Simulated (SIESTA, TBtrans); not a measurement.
# 13 atomic layers of ZnS(001), S-terminated, between Fe(100) leads (relaxed at zero bias, lead layers held): electron transport, part 4 of 4

Aim: how much does the transmission of 13 atomic layers of ZnS(001), S-terminated, between Fe(100) leads (relaxed at zero bias, lead layers held) hang on the level of theory, and what does each level cost? The current runs along the third cell vector; the first and last atoms are layers of the leads.

SIESTA 5.4.2 and TBtrans 5.4.2; PBE, numerical atomic orbitals (DZP), PseudoDojo norm-conserving files converted to PSML; other levels are named step by step (the session's first sound run).

So far, conductance (G₀): step 5 (T(E) at 0 V, case PBE, DZP, periodic) 0.00786.

## (7) Transmission at zero bias, case basis SZP

This step: PBE, numerical atomic orbitals (SZP), PseudoDojo norm-conserving files converted to PSML; Hamiltonian of the periodic cell between leads' self-energies (TBtrans 5.4.2).

Contents of TBT.fdf:

```
TS.Voltage 0 eV
TBT.HS DEV.TSHS
%block TBT.k
  8 0 0 0.0
  0 8 0 0.0
  0 0 1 0.0
%endblock TBT.k
%block TBT.Contour.line
  from -1.02 eV to 1.02 eV
  delta 0.04 eV
  method mid-rule
%endblock TBT.Contour.line
TBT.T.Bulk true
TBT.DOS.Gf true
TBT.T.Eig 3
TBT.Elecs.Eta 0.0001 eV
%include DEV.fdf
```

Command:

```bash
> OMP_NUM_THREADS=1 mpirun -n 8 tbtrans TBT.fdf > szp.tbt0.out
```

The program printed:

```text
[set-up: chosen lines alone; mixer, timer, moment and ruler lines and repeats of a warning are left out throughout]
                           *  WELCOME TO TBtrans  *
reinit: Reading from file TBT.fdf
reinit: System Label: DEV
tbt: Number of transport k-points = 34
tbt: Electronic temperature (reference)             =  300.0000 K
tbt: No applied bias
tbt:           >> Electrodes <<
tbt: >> Left
tbt:   Chemical shift                               =    0.000000 eV
tbt:   Electronic temperature                       =  300.000000 K
[...]
Right principal cell is perfect!
Region (23): [A]-device
  [ 13 -- 35 ]
  [ 1 -- 12 ]
  [ 13 -- 18 ]
  [ 36 -- 47 ]
  [ 29 -- 35 ]
Region (5): [TRI] device region
tbt: [memory] sum of electrode and sparse: 12.667 MB
tbt: Estimated file size of DEV.TBT_UP.nc: 3.904 MB
[...]
Currents (ensure entire Fermi function window):
Left -> Right, V [V] / I [A]:  0.00000     V /  0.00000     A
Left -> Right, V [V] / P [W]:  0.00000     V /  0.00000     W
[...]
tbt: Estimated file size of DEV.TBT_DN.nc: 3.904 MB
[...]
Currents (ensure entire Fermi function window):
Left -> Right, V [V] / I [A]:  0.00000     V /  0.00000     A
Left -> Right, V [V] / P [W]:  0.00000     V /  0.00000     W
```

It took 3.1 min on 8 MPI ranks of Arm Neoverse V1, shared host; peak memory 0.5 GiB.

This step gave:

* transmission of spin up: 1.33e-5
* transmission of spin down: 1.73e-5
* open channels, spin up: 4.306
* open channels, spin down: 1.467
* conductance: 4.35e-5 G₀
* conductance per area: 2.10e10 S/m²

Each spin. Table of transmission by energy, zero at the Fermi level:

| energy (eV) | up | down |
| --- | --- | --- |
| -1.000 | 7.1e-6 | 9.1e-6 |
| -0.960 | 7.6e-6 | 8.0e-6 |
| -0.880 | 8.7e-6 | 7.3e-6 |
| -0.840 | 1.1e-5 | 7.3e-6 |
| -0.800 | 1.5e-5 | 7.3e-6 |
| -0.720 | 1.5e-5 | 8.0e-6 |
| -0.680 | 1.6e-5 | 9.0e-6 |
| -0.640 | 1.4e-5 | 9.0e-6 |
| -0.560 | 1.1e-5 | 9.1e-6 |
| -0.520 | 1.1e-5 | 9.0e-6 |
| -0.440 | 9.8e-6 | 7.0e-6 |
| -0.400 | 9.6e-6 | 8.6e-6 |
| -0.360 | 9.6e-6 | 6.9e-6 |
| -0.320 | 2.7e-4 | 1.3e-5 |
| -0.280 | 9.8e-6 | 9.0e-5 |
| -0.240 | 9.0e-6 | 7.4e-6 |
| -0.200 | 9.8e-6 | 9.5e-6 |
| -0.120 | 1.8e-5 | 1.6e-5 |
| -0.080 | 2.2e-5 | 1.6e-5 |
| -0.040 | 1.9e-5 | 3.8e-4 |
| 0.000 | 1.3e-5 | 1.7e-5 |
| 0.040 | 1.3e-5 | 3.2e-5 |
| 0.080 | 1.3e-5 | 3.5e-5 |
| 0.120 | 1.3e-5 | 1.8e-5 |
| 0.200 | 1.5e-5 | 6.5e-6 |
| 0.240 | 1.5e-5 | 1.2e-5 |
| 0.280 | 1.5e-5 | 1.6e-4 |
| 0.360 | 1.8e-5 | 1.1e-4 |
| 0.400 | 1.9e-5 | 2.5e-4 |
| 0.440 | 2.1e-5 | 2.2e-4 |
| 0.520 | 2.4e-5 | 4.6e-5 |
| 0.560 | 2.7e-5 | 3.2e-5 |
| 0.640 | 3.4e-5 | 1.5e-5 |
| 0.680 | 3.9e-5 | 3.0e-5 |
| 0.720 | 4.5e-5 | 4.3e-5 |
| 0.800 | 7.1e-5 | 6.7e-6 |
| 0.840 | 8.7e-5 | 3.7e-6 |
| 0.880 | 9.7e-5 | 5.3e-6 |
| 0.960 | 1.6e-4 | 1.2e-5 |
| 1.000 | 2.1e-4 | 1.4e-5 |

The conductance is 4.3e-5 G0, 0.0055 times that of the case PBE, DZP, periodic. That is a thermal mean; T at the Fermi level itself gives 1.5e-5 G0, and T(E) is not smooth near it. One point of the energy grid, at -0.04 eV, carries about 76 % of the thermally weighted sum, so the grid doesn't resolve T(E) there and the value is uncertain. Per area that is a resistance of 47.5 Ω µm².

## (8) Levels compared

This step: transmission of one junction over levels of basis, functional and code, with cost (SIESTA post-processed).

The levels are set side by side. They share one geometry, unless a row names other leads, so they differ by the settings that each row names.

Times from shared hosts. Ladder, by row:

| level | program | T at E_F, sum over listed spins | conductance (G0) | r.m.s. of T(E) from the first row | core-minutes, all zero-bias steps |
| --- | --- | --- | --- | --- | --- |
| PBE, DZP, periodic | TBtrans | 0.0139 | 0.007855 | 0 | 488.2 |
| basis SZP | TBtrans | 3.05e-5 | 4.35e-5 | 0.04541 | 146.7 |

1e-10 stands for smaller values and for energies where a level's lead has no channel. Transmission against energy, zero at the Fermi level:

| energy (eV) | PBE, DZP, periodic | basis SZP |
| --- | --- | --- |
| -1.000 | 9.4e-4 | 1.6e-5 |
| -0.920 | 0.00117 | 2.5e-5 |
| -0.880 | 0.00192 | 1.6e-5 |
| -0.800 | 0.00235 | 2.2e-5 |
| -0.720 | 0.00260 | 2.3e-5 |
| -0.640 | 0.00289 | 2.3e-5 |
| -0.600 | 0.00309 | 2.1e-5 |
| -0.520 | 0.00357 | 2.0e-5 |
| -0.440 | 0.00424 | 1.7e-5 |
| -0.360 | 0.00513 | 1.7e-5 |
| -0.320 | 0.00568 | 2.8e-4 |
| -0.240 | 0.00702 | 1.6e-5 |
| -0.160 | 0.0121 | 3.0e-5 |
| -0.120 | 0.0106 | 3.4e-5 |
| -0.040 | 0.0139 | 4.0e-4 |
| 0.000 | 0.0139 | 3.1e-5 |
| 0.040 | 0.0169 | 4.5e-5 |
| 0.120 | 0.0497 | 3.2e-5 |
| 0.160 | 0.0731 | 2.3e-5 |
| 0.240 | 0.0602 | 2.7e-5 |
| 0.280 | 0.0796 | 1.8e-4 |
| 0.320 | 0.0416 | 5.3e-5 |
| 0.360 | 0.0334 | 1.3e-4 |
| 0.440 | 0.0325 | 2.4e-4 |
| 0.520 | 0.0371 | 7.1e-5 |
| 0.600 | 0.0452 | 4.7e-5 |
| 0.640 | 0.0508 | 4.9e-5 |
| 0.720 | 0.0723 | 8.8e-5 |
| 0.800 | 0.0870 | 7.8e-5 |
| 0.840 | 0.102 | 9.0e-5 |
| 0.880 | 0.0884 | 1.0e-4 |
| 0.920 | 0.0893 | 1.3e-4 |
| 1.000 | 0.108 | 2.3e-4 |

## (9) Summary of results

```json
{
  "conductance, PBE, DZP, periodic": "0.00786 G₀",
  "conductance, basis SZP": "4.3e-5 G₀",
  "largest force component left on a free atom in the relaxation shown, at its settings": "0.0966 eV/Å"
}
```

**Reading.** The conductance is 0.00786 G0 by PBE, DZP, periodic and spans 4.3e-5 (basis SZP) to 0.00786 G0 (PBE, DZP, periodic) over the 2 levels of the ladder counted here; side tests aren't counted. So the choice decides the result. In the case PBE, DZP, periodic the junction passes 0.27 % of what the lead's channels allow. Its spin polarisation (up − down)/(up + down) at the Fermi level is 75 %, and it runs from 58 to 82 % within 0.08 eV. Among rungs that give a conductance the cost spans 147 to 488 core-minutes on shared hosts, where costs within about 30 % count as alike and the number of cycles enters too; no other level comes within 10 % of the conductance by PBE, DZP, periodic. In the case basis SZP T(E), summed over spins, doesn't run one way near the Fermi level; it lies from 3.1e-5 to 4.0e-4 within 0.08 eV. The transverse mesh and the energy step were not refined, so the conductance is not shown to be converged. The barrier is strained to the lead's lattice, with one termination and registry; semilocal functionals give it too small a gap. Of the session's 8 records, 1 is not shown: repeated electrode runs and relaxations, cycles of the same form as earlier ones, some side tests of settings, or summaries that rest on unsound runs.

[Logs are printed without paths, hosts, clocks, repeated set-up lines and the standing remarks that a program may print on its own settings, such as how far it seeks lower states.]

[Hosts, paths, dates, database ids (printed as entryN), source tags and the programs' standing remarks are cut or masked in the printed files.]

[The hand estimate by Mott's formula is printed only where it lies within 25 % of the full integral.]
